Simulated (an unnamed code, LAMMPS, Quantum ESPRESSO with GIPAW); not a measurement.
# Melt-quench, DFT and GIPAW on a model germanate glass

Aim: build a small model, relax it by DFT, and compute the NMR parameters of every atom, sorted by its surroundings. The system is a germanate glass of 40 atoms, Ge8Ca8O24.

## (1) A classical quench

A disordered network takes many picoseconds of dynamics to form, which is cheap only with a classical potential.

8 GeO2 and 8 CaO are placed at random in a cube, melted at 3500 K and cooled at 100 K/ps under a pair potential with partial charges, then annealed from 600 K and put through a short minimisation. The parameters are a working set for making starting structures, not a validated force field for this composition.

The input, glass.data:

```
glass

40 atoms
3 atom types

0 8.3587 xlo xhi
0 8.3587 ylo yhi
0 8.3587 zlo zhi

Masses

1 72.630 # Ge
2 40.078 # Ca
3 15.999 # O

Atoms # charge

1 1 2.4000 5.8413 4.4718 2.6909
2 1 2.4000 0.1194 7.4499 7.9019
3 1 2.4000 2.1131 2.9317 3.1049
4 1 2.4000 4.6235 2.4665 3.7777
5 1 2.4000 6.1978 7.0204 3.6669
6 1 2.4000 6.9181 7.1421 6.1269
7 1 2.4000 4.3300 3.4494 7.1267
8 1 2.4000 4.0767 5.9258 5.5794
9 2 1.2000 6.2564 4.0626 6.4403
10 2 1.2000 1.0292 3.8791 6.5936
11 2 1.2000 1.6702 4.2805 0.8468
12 2 1.2000 8.3499 0.5878 6.3024
13 2 1.2000 7.9139 2.3998 5.4108
14 2 1.2000 6.1059 5.6396 0.3939
15 2 1.2000 7.0669 4.1509 4.4555
16 2 1.2000 0.4827 5.1246 3.4488
17 3 -1.2000 7.9741 7.9864 4.2249
18 3 -1.2000 4.2465 4.5439 3.6002
19 3 -1.2000 1.0988 0.5273 8.2286
20 3 -1.2000 3.4149 1.0605 0.2490
21 3 -1.2000 3.3700 6.6800 7.9604
22 3 -1.2000 2.0356 6.2002 3.0294
23 3 -1.2000 8.1448 5.1323 1.7147
24 3 -1.2000 7.7214 5.0912 8.2446
[... 13 lines left out ...]
38 3 -1.2000 3.5937 4.6912 0.2403
39 3 -1.2000 4.5453 1.2195 1.6211
40 3 -1.2000 1.9707 6.5460 5.0727
```

The input, in.glass:

```
units metal
atom_style charge
boundary p p p
read_data glass.data
pair_style hybrid/overlay coul/dsf 0.25 8.0 pedone 5.5
pair_coeff * * coul/dsf
pair_coeff 1 1 pedone 0 1 1 20 # Ge-Ge
pair_coeff 1 2 pedone 0 1 1 20 # Ge-Ca
pair_coeff 1 3 pedone 0.158118 2.29423 2.261313 5 # Ge-O
pair_coeff 2 2 pedone 0 1 1 20 # Ca-Ca
pair_coeff 2 3 pedone 0.030211 2.241334 2.923245 5 # Ca-O
pair_coeff 3 3 pedone 0.042395 1.379316 3.618701 22 # O-O
neigh_modify every 1 delay 0 check yes one 4000
minimize 1e-6 1e-6 300 3000
reset_timestep 0
timestep 0.001
velocity all create 3500 6384 mom yes rot yes
thermo_style custom step temp pe press vol density
thermo 5000
fix 1 all nvt temp 3500 3500 0.1
run 20000
unfix 1
timestep 0.002
thermo 1333
dump 1 all custom 3200 quench.dump id type xs ys zs
dump_modify 1 sort id
fix 2 all nvt temp 3500 300 0.1
run 16000
unfix 2
undump 1
thermo 2500
fix 3 all npt temp 600 300 0.1 iso 1.0 1.0 1.0
run 15000
unfix 3
fix 4 all box/relax iso 0.0
minimize 1e-10 1e-8 2000 20000
write_dump all custom final.dump id type xs ys zs modify sort id
```

On the command line:

```bash
lmp -in in.glass -log none -nocite
```

Numbers of over 12 decimals in the logs are rounded to 6 here.

The log of the run:

```text
LAMMPS
  orthogonal box = (0 0 0) to (8.3587 8.3587 8.3587)
  40 atoms
   Step          Temp          E_pair         E_mol          TotEng         Press
         0   0             -192.84497      0             -192.84497      400666.84
        98   0             -509.02449      0             -509.02449      26932.994
98 steps with 40 atoms
Minimization stats:
  Stopping criterion = linesearch alpha is zero
  Energy initial, next-to-last, final =
      -192.84496735622  -509.024487965954  -509.024487965954
   Step          Temp          PotEng         Press          Volume        Density
         0   3500          -509.02449      59203.084      584.00453      3.6555457
      5000   2959.2973     -490.93649      37018.57       584.00453      3.6555457
     10000   2612.819      -493.6675       88418.855      584.00453      3.6555457
     15000   3401.5585     -490.6421       43176.59       584.00453      3.6555457
     20000   3540.1345     -492.21161      78088.704      584.00453      3.6555457
20000 steps with 40 atoms
   Step          Temp          PotEng         Press          Volume        Density
     20000   3540.1345     -492.21161      78088.704      584.00453      3.6555457
     21328   3107.4698     -493.46942      23596.963      584.00453      3.6555457
     22661   2849.3402     -495.35378      12882.286      584.00453      3.6555457
     23994   2786.2499     -492.6726       62879.624      584.00453      3.6555457
     25327   2238.0525     -498.10582      39626.497      584.00453      3.6555457
     26660   1883.0483     -497.34523      34821.588      584.00453      3.6555457
     27993   1965.2069     -500.20459      53662.475      584.00453      3.6555457
     29326   1151.9942     -503.50041      18451.416      584.00453      3.6555457
     30659   1204.5115     -504.62349      618.39739      584.00453      3.6555457
     31992   1135.9645     -506.44256      6316.1982      584.00453      3.6555457
     33325   845.02991     -508.10699     -23366.595      584.00453      3.6555457
     34658   515.75286     -508.23089      719.71328      584.00453      3.6555457
     35991   280.85499     -510.1758      -16237.284      584.00453      3.6555457
     36000   278.22614     -510.15459     -2612.6968      584.00453      3.6555457
16000 steps with 40 atoms
   Step          Temp          PotEng         Press          Volume        Density
     36000   278.22614     -510.15459     -2612.6968      584.00453      3.6555457
     37500   502.52005     -508.5821      -16158.044      581.96793      3.6683383
     40000   421.07351     -509.06514     -13625.691      588.23893      3.6292315
     42500   408.40016     -509.67033      8058.5357      566.95286      3.7654899
     45000   448.50024     -510.02122      5430.0868      567.76546      3.7601006
     47500   315.15833     -510.08978     -13290.374      575.2573       3.7111311
     50000   325.06547     -510.6143       12673.203      549.5122       3.8850007
     51000   326.3982      -510.96341      524.18052      554.4694       3.850267
15000 steps with 40 atoms
WARNING: Energy due to 1 extra global DOFs will be included in minimizer energies
   Step          Temp          PotEng         Press          Volume        Density
     51000   326.3982      -510.96341      524.18052      554.4694       3.850267
     51080   326.3982      -511.89302      3641.2499      552.2671       3.8656209
80 steps with 40 atoms
Minimization stats:
  Stopping criterion = energy tolerance
  Energy initial, next-to-last, final =
     -510.963407720119  -511.893019409904  -511.893019447113
```

## (2) DFT relaxation

NMR parameters follow bond lengths and angles closely, so the start is relaxed by DFT first. Cell and atoms are free.

This step: DFT, PBE, plane waves, PAW, scalar-relativistic, relaxation; PAW set soft_1 (unnamed code).

The input, input.yaml:

```yaml
crystal:
  lattice:
    - [8.2044547514, 0.0, 0.0]
    - [0.0, 8.2044547514, 0.0]
    - [0.0, 0.0, 8.2044547514]
  atoms:
    - { symbol: Ge, position: [0.096136, 0.253756, 0.001624] }
    - { symbol: Ge, position: [0.70957, 0.382624, 0.130488] }
    - { symbol: Ge, position: [0.935813, 0.865864, 0.056079] }
    - { symbol: Ge, position: [0.147482, 0.61232, 0.7902] }
    - { symbol: Ge, position: [0.566162, 0.018264, 0.027458] }
    - { symbol: Ge, position: [0.921376, 0.302213, 0.639661] }
    - { symbol: Ge, position: [0.878612, 0.918741, 0.49008] }
    - { symbol: Ge, position: [0.22303, 0.384554, 0.368878] }
    - { symbol: Ca, position: [0.222515, 0.953946, 0.279216] }
    - { symbol: Ca, position: [0.906826, 0.601455, 0.383626] }
    - { symbol: Ca, position: [0.35478, 0.619076, 0.073718] }
    - { symbol: Ca, position: [0.737979, 0.635109, 0.809037] }
    - { symbol: Ca, position: [0.475923, 0.696251, 0.468896] }
    - { symbol: Ca, position: [0.258332, 0.964098, 0.712826] }
    - { symbol: Ca, position: [0.584966, 0.198864, 0.455784] }
    - { symbol: Ca, position: [0.452306, 0.355634, 0.777845] }
    - { symbol: O, position: [0.03736, 0.340865, 0.455221] }
    - { symbol: O, position: [0.754992, 0.941523, 0.9644] }
    - { symbol: O, position: [0.72646, 0.362486, 0.696153] }
    - { symbol: O, position: [0.904937, 0.328053, 0.072111] }
    - { symbol: O, position: [0.408411, 0.980248, 0.476192] }
    - { symbol: O, position: [0.060452, 0.841163, 0.552758] }
    - { symbol: O, position: [0.456797, 0.870129, 0.123781] }
    - { symbol: O, position: [0.840981, 0.110896, 0.548795] }
    - { symbol: O, position: [0.734552, 0.781802, 0.547756] }
    - { symbol: O, position: [0.619463, 0.182286, 0.150999] }
    - { symbol: O, position: [0.074469, 0.041981, 0.0487] }
    - { symbol: O, position: [0.916237, 0.904903, 0.280988] }
    - { symbol: O, position: [0.055792, 0.210974, 0.780494] }
    - { symbol: O, position: [0.988705, 0.528431, 0.689122] }
    - { symbol: O, position: [0.364714, 0.358933, 0.514148] }
    - { symbol: O, position: [0.232233, 0.588154, 0.320837] }
    - { symbol: O, position: [0.3435, 0.664313, 0.741286] }
    - { symbol: O, position: [0.190371, 0.446412, 0.923371] }
    - { symbol: O, position: [0.67424, 0.455568, 0.322654] }
    - { symbol: O, position: [0.232181, 0.276999, 0.19009] }
    - { symbol: O, position: [0.079338, 0.768366, 0.911074] }
    - { symbol: O, position: [0.44471, 0.093025, 0.877153] }
    - { symbol: O, position: [0.859209, 0.664196, 0.09609] }
    - { symbol: O, position: [0.579434, 0.477082, 0.998818] }
  symmetry: { detect: false }
kpoints:
  mp_grid: { grid: [2, 2, 2] }
scf:
  occupations: { method: fermi_dirac, width: 0.05 }
hamiltonian:
  xc: pbe
  pseudopotentials: { kind: paw, paw: { folder: soft_1 } }
output:
  forces: true
  stress: true
relax:
  f_tol: 0.04
  max_steps: 100
  escape_saddle: false
  cell: { stress_tol: 0.4, fix: [] }
```

On the command line:

```bash
dft run input.yaml --threads 4 --pin off --max-ram 14336MiB --backend cpu --events-out ev --progress --plain --runs-dir out
```

The log of the run:

```text
Engine: dft, aarch64-unknown-linux-gnu
Pseudopotentials: kind: paw
Pseudopotential: Ge, paw, valence charge 14, recommended cutoff 420 eV (normal), soft_1/Ge.paw
Pseudopotential: Ca, paw, valence charge 10, recommended cutoff 420 eV (normal), soft_1/Ca.paw
Pseudopotential: O, paw, valence charge 6, recommended cutoff 420 eV (normal), soft_1/O.paw
Functional definition: PBE
  parameter kappa = 0.804
  parameter beta = 0.066725
  exchange = pbe_x(kappa = kappa, mu = beta*pi^2/3)
  correlation = pbe_c(beta = beta)
Crystal: 40 atoms, lattice volume = 552.267 Å³
Basis set: ecut = 420 eV, 10827 PW (Γ), exchange–correlation on 120×120×120 points (8 copies of the dense FFT grid, shifted against one another)
Bands: 208, of which v1, the nominal top of the filled ones, is band 168 counted from 1 (167 counted from 0)
Symmetry: 1 space group operations
k-points: 8
Non-local potential: Ge, projectors of the file, l = 0: 2, l = 1: 2, l = 2: 3, l = 3: 1
Non-local potential: Ca, projectors of the file, l = 0: 3, l = 1: 2, l = 2: 2
Non-local potential: O, projectors of the file, l = 0: 2, l = 1: 2, l = 2: 1
PAW form: soft (Blöchl's): semilocal exchange-correlation on the pseudo side does not see the compensation charge
PAW one-centre angular grid: Ge, 590 points (default); XC on 64 Gauss nodes
PAW one-centre angular grid: Ca, 110 points (default); XC on 64 Gauss nodes
PAW one-centre angular grid: O, 110 points (default); XC on 64 Gauss nodes
Initial density: superposition of atomic densities (chi_scale 0.1, normalization cell, long waves kept (reshape's long-wave potential 0.77 eV rms))
Initial wavefunctions: pseudopotential atomic-orbital guess
Functional: x = pbe(κ = 0.804, μ = 0.219515), c = pbe(β = 0.066725)
SCF iter   1: F=—  HF=-62560.706795 eV  |F-HF|=—  |Δ(HF+E_count)|=         —  Δρ=1.05e-1  dr2=1.62e2  ethr=3.10e-3  ⟨swp⟩=9.2  Hψ=7886  notcnv=0  defer=103
preconditioner: auto → LDOS  [metal: Δε(μ)=0.093 eV  Ē_g=16.633 eV  σ=0.050 eV  W_gap=0.43  n_scr=146 (ndim 8)  ℏωp=28.3 eV  f_vac=0.012  D(μ)=12.36/eV (n_scr^D=80)  β→1.0]
SCF iter   2: F=—  HF=-62549.086660 eV  |F-HF|=—  |Δ(HF+E_count)|=    1.16e1  Δρ=8.56e-2  dr2=4.17e1  ethr=3.10e-3  ⟨swp⟩=7.9  Hψ=4211  notcnv=0  defer=196
preconditioner: auto → Resta (q_TF=auto, 2.511 Å⁻¹)  ε∞=3.1  [insulator: Δε(μ)=0.807 eV  Ē_g=19.741 eV  σ=0.050 eV  W_gap=1.00  n_scr=146 (ndim 8)  ℏωp=28.3 eV  f_vac=0.090  D(μ)=0.01/eV (n_scr^D=0)  ε∞_Penn≈3.1  β→0.5]
SCF iter   3: F=—  HF=-62538.184105 eV  |F-HF|=—  |Δ(HF+E_count)|=    1.09e1  Δρ=3.97e-2  dr2=6.87e0  ethr=3.10e-3  ⟨swp⟩=4.9  Hψ=3455  notcnv=0  defer=267
SCF iter   4: F=—  HF=-62536.695263 eV  |F-HF|=—  |Δ(HF+E_count)|=    1.49e0  Δρ=1.56e-2  dr2=1.01e0  ethr=2.04e-3  ⟨swp⟩=3.9  Hψ=2746  notcnv=0  defer=271
SCF iter   5: F=—  HF=-62536.602006 eV  |F-HF|=—  |Δ(HF+E_count)|=   9.33e-2  Δρ=5.28e-3  dr2=1.71e-1  ethr=3.00e-4  ⟨swp⟩=5.0  Hψ=2879  notcnv=0  defer=271
SCF iter   6: F=—  HF=-62536.622543 eV  |F-HF|=—  |Δ(HF+E_count)|=   2.05e-2  Δρ=3.50e-3  dr2=6.02e-2  ethr=5.08e-5  ⟨swp⟩=2.9  Hψ=2631  notcnv=0  defer=270
SCF iter   7: F=—  HF=-62536.618203 eV  |F-HF|=—  |Δ(HF+E_count)|=   4.34e-3  Δρ=1.26e-3  dr2=8.23e-3  ethr=1.79e-5  ⟨swp⟩=2.0  Hψ=2054  notcnv=0  defer=270
SCF iter   8: F=—  HF=-62536.620786 eV  |F-HF|=—  |Δ(HF+E_count)|=   2.58e-3  Δρ=6.16e-4  dr2=1.92e-3  ethr=2.45e-6  ⟨swp⟩=2.0  Hψ=2915  notcnv=0  defer=270
SCF iter   9: F=—  HF=-62536.621092 eV  |F-HF|=—  |Δ(HF+E_count)|=   3.06e-4  Δρ=1.81e-4  dr2=1.49e-4  ethr=5.70e-7  ⟨swp⟩=2.0  Hψ=2394  notcnv=0  defer=270
SCF iter  10: F=—  HF=-62536.621208 eV  |F-HF|=—  |Δ(HF+E_count)|=   1.16e-4  Δρ=7.00e-5  dr2=2.46e-5  ethr=4.44e-8  ⟨swp⟩=2.0  Hψ=2674  notcnv=0  defer=270
SCF iter  11: F=—  HF=-62536.620933 eV  |F-HF|=—  |Δ(HF+E_count)|=   2.75e-4  Δρ=3.00e-5  dr2=4.26e-6  ethr=7.33e-9  ⟨swp⟩=2.0  Hψ=2674  notcnv=0  defer=270
[...]
Fermi energy:    6.767325 eV
--- Per-component energies (eV) ---
  E_band       = -2806.150289
  E_kinetic    = 6828.558265
  E_local      = -36821.272670  (includes V_loc(G=0)·N_el)
  E_nonlocal   = 3779.454470
  E_hartree    = 15722.302692
  E_xc         = -3311.874930
  E_vxc        = -3982.301640  (∫ρ·V_xc dr)
  E_paw        = -26997.525144  (= ΣΔE_a)
  E_vpaw       = -4055.210123  (= ΣTr[D̂ρ^β])
  E_aug_tail   = 0.018408  (compensation charges beyond the density's cutoff)
  E_ewald      = -21741.702538
  E_smearing   = -0.000000  (= −TS)
  E_closure    = -0.000000  (closes the sum)
  Σ components = -62542.041447   (vs F -62542.041447, Δ=0.00e0)
--- Forces (eV/Å), atoms counted from 1 ---
  atom   1  Ge     0.00708711     0.00610932    -0.00577313
  atom   2  Ge    -0.00436913    -0.00285121     0.00510914
  atom   3  Ge    -0.00016839     0.00062090     0.00220752
  atom   4  Ge     0.00564287     0.00987049     0.01486576
  atom   5  Ge     0.00024319    -0.00340784    -0.00566610
  atom   6  Ge    -0.00002933     0.00368178    -0.00051311
  atom   7  Ge    -0.00105812     0.01504326    -0.00446320
  atom   8  Ge     0.00329137    -0.00126422     0.00953040
  atom   9  Ca     0.00479366     0.00296116    -0.00772595
  atom  10  Ca     0.00057894    -0.00361060    -0.00420378
  atom  11  Ca    -0.00087765     0.00642030     0.00040979
  atom  12  Ca    -0.00185392     0.00308662     0.00093889
  atom  13  Ca    -0.00888165     0.00778421    -0.00747844
  atom  14  Ca    -0.00140017     0.00129766     0.00844685
[...]
atom  36  O      0.00293479    -0.00719452     0.00619761
  atom  37  O      0.00233755    -0.00551419    -0.00148819
  atom  38  O      0.00054718    -0.00431315    -0.00167531
  atom  39  O     -0.00119049     0.00116045     0.00062315
  atom  40  O      0.00417801     0.00007443     0.00193815
  max |Σ_I F_I| component: 4.17e-5 eV/Å
--- Stress (GPa, compression-positive) ---
        0.036645      -0.072078      -0.039475
       -0.072079       0.059675       0.093495
       -0.039475       0.093495       0.001535
  P = ⅓ Tr σ = 0.0326 GPa (0.326 kbar)
--- Relaxed structure (23 steps of the walk, 23 accepted, 2 SCFs on fresh bases) ---
  F+E_penalty+E_count = -62542.04144745 eV   max|allowed force component| = 1.545e-2 eV/Å   (the final SCF, on the basis selected at the relaxed cell)
  cell:  # Å, volume = 587.3953 Å³
    - [8.300397, -0.531203, 0.026159]
    - [-0.531203, 8.571934, 0.501042]
    - [0.026159, 0.501042, 8.318233]
  atoms:
    - { symbol: Ge, position: [0.072445, 0.269182, 0.016808] }
    - { symbol: Ge, position: [0.697556, 0.379788, 0.115006] }
    - { symbol: Ge, position: [0.855847, 0.910985, 0.132052] }
    - { symbol: Ge, position: [0.194656, 0.579791, 0.753460] }
    - { symbol: Ge, position: [0.539734, 0.024679, 0.015238] }
    - { symbol: Ge, position: [0.916664, 0.281580, 0.653134] }
    - { symbol: Ge, position: [0.859570, 0.919374, 0.511465] }
    - { symbol: Ge, position: [0.223759, 0.369497, 0.382717] }
    - { symbol: Ca, position: [0.242977, 0.997432, 0.281325] }
    - { symbol: Ca, position: [0.891275, 0.577261, 0.413924] }
    - { symbol: Ca, position: [0.366580, 0.628687, 0.059631] }
    - { symbol: Ca, position: [0.858925, 0.652300, 0.860863] }
    - { symbol: Ca, position: [0.497893, 0.743520, 0.440596] }
    - { symbol: Ca, position: [0.249435, 0.993594, 0.685645] }
    - { symbol: Ca, position: [0.590777, 0.180469, 0.455679] }
    - { symbol: Ca, position: [0.482797, 0.370761, 0.759105] }
    - { symbol: O, position: [0.012458, 0.336084, 0.449181] }
    - { symbol: O, position: [0.720365, 0.941456, 0.967656] }
    - { symbol: O, position: [0.726571, 0.352367, 0.647033] }
    - { symbol: O, position: [0.905000, 0.384415, 0.039399] }
    - { symbol: O, position: [0.413889, 0.960967, 0.484852] }
    - { symbol: O, position: [0.064680, 0.905889, 0.486095] }
    - { symbol: O, position: [0.420863, 0.872735, 0.138993] }
    - { symbol: O, position: [0.810727, 0.083994, 0.598628] }
    - { symbol: O, position: [0.758925, 0.735121, 0.596609] }
    - { symbol: O, position: [0.594410, 0.179800, 0.144428] }
    - { symbol: O, position: [0.027779, 0.057459, 0.105516] }
    - { symbol: O, position: [0.752711, 0.933467, 0.317693] }
    - { symbol: O, position: [0.036290, 0.196663, 0.811520] }
    - { symbol: O, position: [1.002775, 0.515517, 0.679342] }
[...]
- { symbol: O, position: [0.214533, 0.269861, 0.200953] }
    - { symbol: O, position: [0.167599, 0.745361, 0.851745] }
    - { symbol: O, position: [0.441211, 0.105367, 0.849120] }
    - { symbol: O, position: [0.909054, 0.721976, 0.142012] }
    - { symbol: O, position: [0.610792, 0.507164, 0.967259] }
[key lines of the parts left out:]
SCF converged after 5 iterations
Free energy (F): -62542.041447 eV
```

Elapsed: 6.4 min, on 4 threads of Arm Neoverse V2, shared host; peak memory 2.7 GiB.

(Continued in part 2 of 3.)

[Banner, clock, file and message-heading lines were taken out of the pw.x and gipaw.x logs.]

[Logs are printed without paths, hosts, clocks, repeated set-up lines and the standing remarks that a program may print on its own settings, such as how far it seeks lower states.]

[Hosts, paths, dates, database ids (printed as entryN), source tags and the programs' standing remarks are cut or masked in the printed files.]

[Where a shifted k mesh is named, it is that of the shielding runs; field gradients and relaxations by the unnamed code can have run on the unshifted mesh.]

[This study's Quantum ESPRESSO runs used a patched development version (8.0dev).]
